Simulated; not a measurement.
# O2 on Al(110), hollow start, 2x2 cell: work function, bands and core levels, part 2 of 5

Aim: how the adsorbate changes the work function, the valence spectrum and the core levels in O2 on Al(110), hollow start, 2x2 cell.

DFT, PBE, plane-wave PAW, default files, scalar-relativistic.

So far, work function, upper face (eV): step 2 (the clean face) 3.95.

## Step 3: Relaxing the atoms

System of this step: Al10O. The cell holds 22 atoms: 2 O and 20 Al. Its edges and angles: a = 8.080 Å, b = 5.713 Å, c = 22.063 Å, α = 90.0°, β = 90.0°, γ = 90.0°. It derives from Al. How the cell was made: adsorbate; added: O2; site: hollow; coverage 0.25 monolayer; cell: 2x2; on one face. Regions: ad, 2 atoms (2 O); L1, 4 atoms (4 Al); L2, 4 atoms (4 Al); L3, 4 atoms (4 Al); rest, 8 atoms (8 Al). Vacuum lies along c.

The cut or typed positions aren't at rest, and spectra shift with geometry, so the relaxation comes first. 12 atoms are held to stand for the bulk. A dipole correction cancels the field between unlike faces.

input.yaml

```yaml
crystal:
  lattice:
    - [8.08, 0.0, 0.0]
    - [0.0, 5.713422792, 0.0]
    - [0.0, 0.0, 22.063422792]
  atoms:
    - { symbol: O, position: [0.16616341, 0.25, 0.660070875], spin: 1.0 }
    - { symbol: O, position: [0.334643448, 0.25, 0.660070875], spin: 1.0 }
    - { symbol: Al, position: [0.0, 0.0, 0.598883633] }
    - { symbol: Al, position: [0.5, 0.0, 0.598883633] }
    - { symbol: Al, position: [0.0, 0.5, 0.598883633] }
    - { symbol: Al, position: [0.5, 0.5, 0.598883633] }
    - { symbol: Al, position: [0.25, 0.25, 0.534145006] }
    - { symbol: Al, position: [0.75, 0.25, 0.534145006] }
    - { symbol: Al, position: [0.25, 0.75, 0.534145006] }
    - { symbol: Al, position: [0.75, 0.75, 0.534145006] }
    - { symbol: Al, position: [0.0, 0.0, 0.469406379] }
    - { symbol: Al, position: [0.5, 0.0, 0.469406379] }
    - { symbol: Al, position: [0.0, 0.5, 0.469406379] }
    - { symbol: Al, position: [0.5, 0.5, 0.469406379] }
    - { symbol: Al, position: [0.25, 0.25, 0.404667752] }
    - { symbol: Al, position: [0.75, 0.25, 0.404667752] }
    - { symbol: Al, position: [0.25, 0.75, 0.404667752] }
    - { symbol: Al, position: [0.75, 0.75, 0.404667752] }
    - { symbol: Al, position: [0.0, 0.0, 0.339929125] }
    - { symbol: Al, position: [0.5, 0.0, 0.339929125] }
    - { symbol: Al, position: [0.0, 0.5, 0.339929125] }
    - { symbol: Al, position: [0.5, 0.5, 0.339929125] }
magnetization:
  spin_polarized: true
kpoints:
  mp_grid: { grid: [4, 6, 1] }
scf:
  occupations: { method: fermi_dirac, width: 0.05 }
  n_extra_bands: 17
hamiltonian:
  xc: pbe
  pseudopotentials: { kind: paw }
output:
  forces: true
  write_potential: true
  volumetric_format: []
efield:
  axis: 3
  dipole_correction: true
relax:
  f_tol: 0.03
  max_steps: 45
  constraints: [{ sites: [10, 11, 12, 13, 14, 15, 16, 17, 18, 19, 20, 21] }]
```

Command:

```sh
> dft run input.yaml --threads 4 --pin off --max-ram 12288MiB --backend cpu --events-out ev --progress --plain --runs-dir out
```

Numbers of over 12 decimals in the logs are rounded to 6 here.

Log:

```text
Warning: the band count 53 (scf.n_extra_bands) hosts the net moment |M| = 2.0000 μB (N_el = 72) but caps the reachable moment at 2·n_bands − N_el = 34.0000 μB, below the 59 bands that the automatic rule leaves for it — a moment growing past the seed, or the majority channel's smearing tail, pins there with fewer empty majority states than that count leaves; raise or omit scf.n_extra_bands unless the cap is intended
[...]
Crystal: 22 atoms, lattice volume = 1018.546 Å³
Basis set: ecut = 420 eV, 19993 PW (Γ), exchange–correlation on 120×80×300 points (8 copies of the dense FFT grid, shifted against one another)
Bands: 53, of which v1, the nominal top of the filled ones, is band 36 counted from 1 (35 counted from 0)
Symmetry: 2 space group operations
k-points: 12 of 24 (time reversal used)
[...]
Starting moments: Σ|m| = 2 μB on 2 of 22 sites
[...]
SCF iter   1: F=—  HF=-11880.041606 eV  |F-HF|=—  |Δ(HF+E_count)|=         —  Δρ=2.42e-2 (↑1.43e-2 ↓2.42e-2)  dr2=2.68e1  dr2_m=1.35e0  M=0.163 μB ∫|m|=0.411 μB  β_m=0.30  ethr=3.10e-3  p=0.000 e·Å  D=9.96e-9 V/Å  ΔV_dip=-0.00 eV  dr2_dipole=1.40e0  V_vac-E_F(+/−)=6.39/6.39 eV  ⟨swp⟩=9.5  Hψ=7681  notcnv=0  defer=14
[...]
spin=Collinear: LDOS preconditioning applied to the charge; magnetization (m = ρ↑ − ρ↓) channel mixes plain (no charge-response kernel on spin).
SCF iter   2: F=—  HF=-11877.588210 eV  |F-HF|=—  |Δ(HF+E_count)|=    2.45e0  Δρ=1.54e-2 (↑9.77e-3 ↓1.54e-2)  dr2=1.18e1  dr2_m=6.53e-1  M=0.205 μB ∫|m|=0.399 μB  β_m=0.30  ethr=3.10e-3  p=-0.055 e·Å  D=-9.85e-3 V/Å  ΔV_dip=0.22 eV  dr2_dipole=7.09e-1  V_vac-E_F(+/−)=5.89/5.67 eV  ⟨swp⟩=2.7  Hψ=2661  notcnv=0  defer=91  κ⁻¹=1.0e0(r=1)
[...]
SCF iter   9: F=—  HF=-11875.940750 eV  |F-HF|=—  |Δ(HF+E_count)|=   5.72e-3  Δρ=1.68e-3 (↑1.49e-3 ↓1.68e-3)  dr2=2.23e-3  dr2_m=2.34e-2  M=0.129 μB ∫|m|=0.218 μB  β_m=0.50  ethr=2.89e-5  p=-0.191 e·Å  D=-3.39e-2 V/Å  ΔV_dip=0.75 eV  dr2_dipole=2.81e-4  V_vac-E_F(+/−)=4.85/4.10 eV  ⟨swp⟩=1.5  Hψ=1595  notcnv=0  defer=88
[...]
spin-set hold released at iteration 9 (site moments contracting): the magnetisation degrees of freedom join the quasi-Newton model from the next iteration; the mixer history was flushed
SCF iter  10: F=—  HF=-11875.947195 eV  |F-HF|=—  |Δ(HF+E_count)|=   6.44e-3  Δρ=1.18e-3 (↑9.82e-4 ↓1.18e-3)  dr2=1.98e-3  dr2_m=1.08e-2  M=0.102 μB ∫|m|=0.174 μB  β_m=0.65  ethr=3.10e-6  p=-0.193 e·Å  D=-3.43e-2 V/Å  ΔV_dip=0.76 eV  dr2_dipole=2.99e-4  V_vac-E_F(+/−)=4.85/4.09 eV  ⟨swp⟩=2.0  Hψ=2096  notcnv=0  defer=88
density mixer auto → msr1: a metal under ldos (density of states about μ 0.89 of a free-electron gas's, 90 screened modes)
SCF iter  11: F=—  HF=-11875.954700 eV  |F-HF|=—  |Δ(HF+E_count)|=   7.51e-3  Δρ=1.55e-4 (↑1.52e-4 ↓1.55e-4)  dr2=1.23e-4  dr2_m=2.09e-4  M=0.029 μB ∫|m|=0.053 μB  β_m=0.82  ethr=2.75e-6  p=-0.200 e·Å  D=-3.54e-2 V/Å  ΔV_dip=0.78 eV  dr2_dipole=1.47e-5  V_vac-E_F(+/−)=4.85/4.07 eV  ⟨swp⟩=3.2  Hψ=2649  notcnv=0  defer=85
[...]
SCF iter  15: F=-11875.955657 eV  HF=-11875.955657 eV  |F-HF|=7.19e-8  |Δ(HF+E_count)|=   4.39e-7  Δρ=1.30e-6 (↑1.30e-6 ↓1.12e-6)  dr2=3.85e-8  dr2_m=1.13e-8  M=0.001 μB ∫|m|=0.001 μB  ethr=3.94e-10  p=-0.203 e·Å  D=-3.60e-2 V/Å  ΔV_dip=0.79 eV  dr2_dipole=3.88e-9  V_vac-E_F(+/−)=4.85/4.05 eV  ⟨swp⟩=11.6  Hψ=9332  notcnv=0
WARN: the starting moments were not kept: the SCF closed with an absolute magnetisation of 1.0e-3 μB, where they sum to 2 μB in size (2 sites). That is at most 0.1 of that sum. Measured as dr2_m measures the in/out step, that magnetisation stands 1.9e-8 eV from none, at or under the dr2_threshold of 2.3e-5 eV: it is no larger than a step whose dr2_m would equal this threshold. The system may hold no moment; this SCF  [...]
SCF 1 converged in 15 iterations: F = -11875.955657 eV  dr2 = 3.85e-8
[...]
relax step   1: F+E_penalty+E_count = -11875.95565747 eV  Δ(F+E_penalty+E_count) = +0.000e0 eV  max|allowed force component| = 2.404e0 eV/Å  Δτ_max = 0.0000 Å  (15 SCF iters, dr2 threshold 2.25e-5 eV, accepted)
[...]
Starting moments: Σ|m| = 2 μB on 2 of 22 sites; this step starts from the density that it was given
[...]
SCF iter   8: F=-11876.517797 eV  HF=-11876.517797 eV  |F-HF|=8.16e-9  |Δ(HF+E_count)|=   5.78e-7  Δρ=2.03e-6 (↑2.03e-6 ↓1.45e-6)  dr2=1.19e-7  dr2_m=2.10e-8  M=0.001 μB ∫|m|=0.001 μB  ethr=1.48e-9  p=-0.132 e·Å  D=-2.34e-2 V/Å  ΔV_dip=0.52 eV  dr2_dipole=4.96e-9  V_vac-E_F(+/−)=4.54/4.03 eV  ⟨swp⟩=9.5  Hψ=9925  notcnv=0
the starting moments were not kept: the SCF closed with an absolute magnetisation of 8.0e-4 μB, where they sum to 2 μB in size (2 sites). That is at most 0.1 of that sum. Measured as dr2_m measures the in/out step, that magnetisation stands 1.2e-8 eV from none, at or under the dr2_threshold of 1.0e-4 eV: it is no larger than a step whose dr2_m would equal this threshold.
SCF 2 converged in 8 iterations: F = -11876.517797 eV  dr2 = 1.19e-7
[...]
relax step   2: F+E_penalty+E_count = -11876.51779696 eV  Δ(F+E_penalty+E_count) = -5.621e-1 eV  max|allowed force component| = 2.927e0 eV/Å  Δτ_max = 0.1940 Å  (8 SCF iters, dr2 threshold 1.00e-4 eV, accepted)
[...]
SCF iter   8: F=-11877.413164 eV  HF=-11877.413164 eV  |F-HF|=1.34e-7  |Δ(HF+E_count)|=   2.80e-7  Δρ=2.10e-6 (↑2.10e-6 ↓1.92e-6)  dr2=3.16e-8  dr2_m=3.11e-8  M=0.000 μB ∫|m|=0.000 μB  ethr=7.02e-11  p=-0.079 e·Å  D=-1.40e-2 V/Å  ΔV_dip=0.31 eV  dr2_dipole=1.27e-9  V_vac-E_F(+/−)=4.35/4.04 eV  ⟨swp⟩=8.1  Hψ=9233  notcnv=0
[...]
SCF 3 converged in 8 iterations: F = -11877.413164 eV  dr2 = 3.16e-8
[...]
relax step   3: F+E_penalty+E_count = -11877.41316379 eV  Δ(F+E_penalty+E_count) = -8.954e-1 eV  max|allowed force component| = 3.753e0 eV/Å  Δτ_max = 0.1944 Å  (8 SCF iters, dr2 threshold 1.00e-4 eV, accepted)
[...]
relax step   4: F+E_penalty+E_count = -11879.39661823 eV  Δ(F+E_penalty+E_count) = -1.983e0 eV  max|allowed force component| = 5.035e0 eV/Å  Δτ_max = 0.1946 Å  (9 SCF iters, dr2 threshold 1.00e-4 eV, accepted)
[...]
relax step   5: F+E_penalty+E_count = -11880.90522436 eV  Δ(F+E_penalty+E_count) = -1.509e0 eV  max|allowed force component| = 2.259e0 eV/Å  Δτ_max = 0.1947 Å  (8 SCF iters, dr2 threshold 1.00e-4 eV, accepted)
[...]
relax step   6: F+E_penalty+E_count = -11881.60741595 eV  Δ(F+E_penalty+E_count) = -7.022e-1 eV  max|allowed force component| = 8.543e-1 eV/Å  Δτ_max = 0.1957 Å  (7 SCF iters, dr2 threshold 1.00e-4 eV, accepted)
[...]
relax step   7: F+E_penalty+E_count = -11881.96769655 eV  Δ(F+E_penalty+E_count) = -3.603e-1 eV  max|allowed force component| = 5.505e-1 eV/Å  Δτ_max = 0.1949 Å  (7 SCF iters, dr2 threshold 1.00e-4 eV, accepted)
[...]
relax step   8: F+E_penalty+E_count = -11882.14350394 eV  Δ(F+E_penalty+E_count) = -1.758e-1 eV  max|allowed force component| = 2.717e-1 eV/Å  Δτ_max = 0.2000 Å  (8 SCF iters, dr2 threshold 4.34e-5 eV, accepted)
[...]
relax step   9: F+E_penalty+E_count = -11882.21578355 eV  Δ(F+E_penalty+E_count) = -7.228e-2 eV  max|allowed force component| = 8.056e-2 eV/Å  Δτ_max = 0.2000 Å  (8 SCF iters, dr2 threshold 1.80e-5 eV, accepted)
SCF iter   1: F=—  HF=-11882.220199 eV  |F-HF|=—  |Δ(HF+E_count)|=         —  Δρ=2.63e-3 (↑1.53e-3 ↓2.63e-3)  dr2=6.57e-2  dr2_m=3.39e-2  M=-0.000 μB ∫|m|=0.044 μB  β_m=0.30  ethr=1.02e-3  p=-0.179 e·Å  D=-3.18e-2 V/Å  ΔV_dip=0.70 eV  dr2_dipole=2.58e-4  V_vac-E_F(+/−)=4.73/4.03 eV  ⟨swp⟩=2.4  Hψ=2893  notcnv=0  defer=84
[...]
SCF iter   9: F=-11882.224594 eV  HF=-11882.224594 eV  |F-HF|=2.46e-10  |Δ(HF+E_count)|=   5.22e-9  Δρ=8.78e-8 (↑8.78e-8 ↓7.52e-8)  dr2=1.31e-10  dr2_m=5.03e-11  M=0.000 μB ∫|m|=0.000 μB  ethr=1.82e-12  p=-0.180 e·Å  D=-3.20e-2 V/Å  ΔV_dip=0.71 eV  dr2_dipole=2.41e-12  V_vac-E_F(+/−)=4.74/4.03 eV  ⟨swp⟩=6.6  Hψ=7606  notcnv=0
[...]
SCF 10 converged in 9 iterations: F = -11882.224594 eV  dr2 = 1.31e-10
relax step  10: F+E_penalty+E_count = -11882.22459413 eV  Δ(F+E_penalty+E_count) = -8.811e-3 eV  max|allowed force component| = 1.688e-2 eV/Å  Δτ_max = 0.0760 Å  (9 SCF iters, accepted)
NSCF: frozen V_eff on 12 k-points
the band table was solved once a step of the walk had ended and its energy, with any forces and stress, was formed, with the checks that follow a solve (9357 applications of the Hamiltonian). They found nothing against the state; the energy, forces and stress were not computed again (output.eigenvalues in the input reference)
[...]
SCF converged after 9 iterations
Magnetization: 0.0000 μB (36.0000 up, 36.0000 down)
Absolute magnetization: 0.0000 μB (∫|ρ↑−ρ↓|, with the PAW one-centre terms)
[...]
Per-site moments (μB) at R_I (Å): [(8.573492676263704e-7, 0.720373), (8.655332621772907e-7, 0.720367), (-1.2447541245569168e-8, 0.720373), (-1.2580994564628948e-8, 0.720367), (-1.2447541251085193e-8, 0.720373), (-1.258099457086101e-8, 0.720367), (-5.036005026076331e-7, 1.135285), (3.473966949476378e-7, 1.137032), (3.4032447276540776e-7, 1.149659), (-2.9649131248897076e-7, 1.150335), (-1.3493319285216347e-7, 1.157446) [...]
Free energy (F): -11882.224594 eV
[...]
Internal energy: -11882.173471 eV  (E = F + TS)
E sigma→0 (E₀):  -11882.199033 eV
Entropy (-TS):   -0.051123 eV (-2.324 meV/atom)
Fermi energy:    -0.166690 eV
Dipole field:    D = -0.031976 V/Å  (p = -0.179986 e·Å, saw-weighted, corrected)
Work function:   Φ+ = 4.7367 eV   Φ− = 4.0312 eV
[...]
--- Forces (eV/Å), atoms counted from 1 ---
  atom   1  O     -0.00813705     0.00000000    -0.00309600
  atom   2  O      0.00802308     0.00000000    -0.00275923
  atom   3  Al    -0.00168271     0.01687943     0.01037883
  atom   4  Al     0.00180117     0.01680062     0.01012865
  atom   5  Al    -0.00168271    -0.01687943     0.01037883
  atom   6  Al     0.00180117    -0.01680062     0.01012865
  atom   7  Al    -0.00009320     0.00000000    -0.00005016
  atom   8  Al    -0.00003098     0.00000000    -0.00558996
  atom   9  Al     0.00004871     0.00000000    -0.00799268
  atom  10  Al    -0.00010800     0.00000000    -0.01363949
  atom  11  Al    -0.00427298    -0.14211421     0.01091759
  atom  12  Al     0.00428974    -0.14216403     0.01097955
  atom  13  Al    -0.00427298     0.14211421     0.01091759
  atom  14  Al     0.00428974     0.14216403     0.01097955
  atom  15  Al     0.00000112     0.00000000    -0.31029578
  atom  16  Al     0.00000917     0.00000000    -0.30107316
  atom  17  Al    -0.00000155     0.00000000    -0.17390969
  atom  18  Al     0.00001110     0.00000000    -0.16809454
  atom  19  Al    -0.00017343     0.06438742     0.22543185
  atom  20  Al     0.00017699     0.06441764     0.22541828
  atom  21  Al    -0.00017343    -0.06438742     0.22543185
  atom  22  Al     0.00017699    -0.06441764     0.22541828
  max |Σ_I F_I| component: 8.79e-6 eV/Å
--- Band table (eV; the first three rows and the last of 24) ---
  k-point 0 ↑: bands = [... 32 lower, -1.2737, -1.2003, -0.9968, -0.6899, -0.3108, 0.0386, 0.6813, 0.7005, ... 13 higher]
  k-point 1 ↑: bands = [... 32 lower, -1.0147, -0.6090, -0.6060, -0.6038, -0.3826, 0.1700, 0.3047, 0.3299, ... 13 higher]
  k-point 2 ↑: bands = [... 32 lower, -0.6974, -0.5896, -0.5740, -0.5524, -0.2728, 0.1945, 0.5477, 0.8231, ... 13 higher]
  k-point 11 ↓: bands = [... 32 lower, -0.7361, -0.7300, -0.2618, -0.2573, 0.0193, 0.0215, 0.7195, 0.7270, ... 13 higher]
--- Relaxed structure (10 steps of the walk, 10 accepted, 0 SCFs on fresh bases) ---
  F+E_penalty+E_count = -11882.22459413 eV   max|allowed force component| = 1.688e-2 eV/Å
  atoms:
    - { symbol: O, position: [0.0012551, 0.25, 0.639478] }
    - { symbol: O, position: [0.498763, 0.25, 0.639476] }
    - { symbol: Al, position: [0.000415284, -0.012068, 0.598742] }
    - { symbol: Al, position: [0.499578, -0.012073, 0.598744] }
    - { symbol: Al, position: [0.000415284, 0.512068, 0.598742] }
    - { symbol: Al, position: [0.499578, 0.512073, 0.598744] }
    - { symbol: Al, position: [0.250002, 0.25, 0.529408] }
    - { symbol: Al, position: [0.749999, 0.25, 0.529600] }
    - { symbol: Al, position: [0.249996, 0.750000, 0.537046] }
    - { symbol: Al, position: [0.750000, 0.750000, 0.537348] }
    - { symbol: Al, position: [0.0, 0.0, 0.469406] }
    - { symbol: Al, position: [0.5, 0.0, 0.469406] }
    - { symbol: Al, position: [0.0, 0.5, 0.469406] }
    - { symbol: Al, position: [0.5, 0.5, 0.469406] }
    - { symbol: Al, position: [0.25, 0.25, 0.404667752] }
    - { symbol: Al, position: [0.75, 0.25, 0.404667752] }
    - { symbol: Al, position: [0.25, 0.750000, 0.404667752] }
    - { symbol: Al, position: [0.75, 0.750000, 0.404667752] }
    - { symbol: Al, position: [0.0, 0.0, 0.339929125] }
    - { symbol: Al, position: [0.5, 0.0, 0.339929125] }
    - { symbol: Al, position: [0.0, 0.5, 0.339929125] }
    - { symbol: Al, position: [0.5, 0.5, 0.339929125] }
```

The job ended after 8.1 min (4 threads of Arm Neoverse V1, shared host; peak memory 2 GiB; 32 min of CPU time).

The steps of the relaxation:

| step | energy less that of the first step (eV) | largest force component (eV/Å) |
| --- | --- | --- |
| 1 | 0.0000 | 2.4045 |
| 2 | -0.5621 | 2.9267 |
| 3 | -1.4575 | 3.7530 |
| 4 | -3.4410 | 5.0355 |
| 5 | -4.9496 | 2.2589 |
| 6 | -5.6518 | 0.8543 |
| 7 | -6.0120 | 0.5505 |
| 8 | -6.1878 | 0.2717 |
| 9 | -6.2601 | 0.0806 |
| 10 | -6.2689 | 0.0169 |

The run keeps the 2 symmetry operations that it works with, so distortions that break them were not tested.

The atoms that moved most (Å):

| atom | dx | dy | dz | length |
| --- | --- | --- | --- | --- |
| O1 | -1.332 | 0.000 | -0.454 | 1.408 |
| O2 | 1.326 | 0.000 | -0.454 | 1.402 |
| Al7 | 0.000 | 0.000 | -0.105 | 0.105 |
| Al8 | 0.000 | 0.000 | -0.100 | 0.100 |
| Al10 | 0.000 | 0.000 | 0.071 | 0.071 |
| Al6 | -0.003 | 0.069 | -0.003 | 0.069 |
| Al4 | -0.003 | -0.069 | -0.003 | 0.069 |
| Al3 | 0.003 | -0.069 | -0.003 | 0.069 |

Final coordinates:

```cif
data_structure
_symmetry_space_group_name_H-M 'P 1'
_symmetry_Int_Tables_number 1
_cell_length_a 8.0800
_cell_length_b 5.7134
_cell_length_c 22.0634
_cell_angle_alpha 90.000
_cell_angle_beta 90.000
_cell_angle_gamma 90.000
_cell_volume 1018.55
loop_
_atom_site_label
_atom_site_type_symbol
_atom_site_fract_x
_atom_site_fract_y
_atom_site_fract_z
_atom_site_occupancy
O1 O 0.00126 0.25000 0.63948 1
O2 O 0.49876 0.25000 0.63948 1
Al3 Al 0.00042 0.98793 0.59874 1
Al4 Al 0.49958 0.98793 0.59874 1
Al5 Al 0.00042 0.51207 0.59874 1
Al6 Al 0.49958 0.51207 0.59874 1
Al7 Al 0.25000 0.25000 0.52941 1
Al8 Al 0.75000 0.25000 0.52960 1
Al9 Al 0.25000 0.75000 0.53705 1
Al10 Al 0.75000 0.75000 0.53735 1
Al11 Al 0.00000 0.00000 0.46941 1
Al12 Al 0.50000 0.00000 0.46941 1
Al13 Al 0.00000 0.50000 0.46941 1
Al14 Al 0.50000 0.50000 0.46941 1
Al15 Al 0.25000 0.25000 0.40467 1
Al16 Al 0.75000 0.25000 0.40467 1
Al17 Al 0.25000 0.75000 0.40467 1
Al18 Al 0.75000 0.75000 0.40467 1
Al19 Al 0.00000 0.00000 0.33993 1
Al20 Al 0.50000 0.00000 0.33993 1
Al21 Al 0.00000 0.50000 0.33993 1
Al22 Al 0.50000 0.50000 0.33993 1
```

Numbers from this step:

- free energy: -11882.2246 eV
- energy at zero smearing: -11882.1990 eV
- smearing term TS: 0.05112 eV
- Fermi energy: -0.1667 eV
- symmetry operations: 2
- work function, upper face: 4.737 eV
- work function, lower face: 4.031 eV

The relaxation ends 285 meV an atom lower, with a largest force component of 0.017 eV/Å on the free atoms. The starting moments have collapsed: the run ends non-magnetic. For the work function, upper face, step 2 gave 3.95 eV; this run, with spin polarised and 22 atoms, gives 4.74 eV (+20 %).

[end of part 2 of 5]

[Logs are printed without paths, hosts, clocks, repeated set-up lines and the standing remarks that a program may print on its own settings, such as how far it seeks lower states.]

[Hosts, paths, dates, database ids (printed as entryN), source tags and the programs' standing remarks are cut or masked in the printed files.]

[Maps of the electrostatic potential energy from the program leave out the sawtooth potential of an applied field or a dipole correction, so their vacuum need not be flat; work functions include it.]
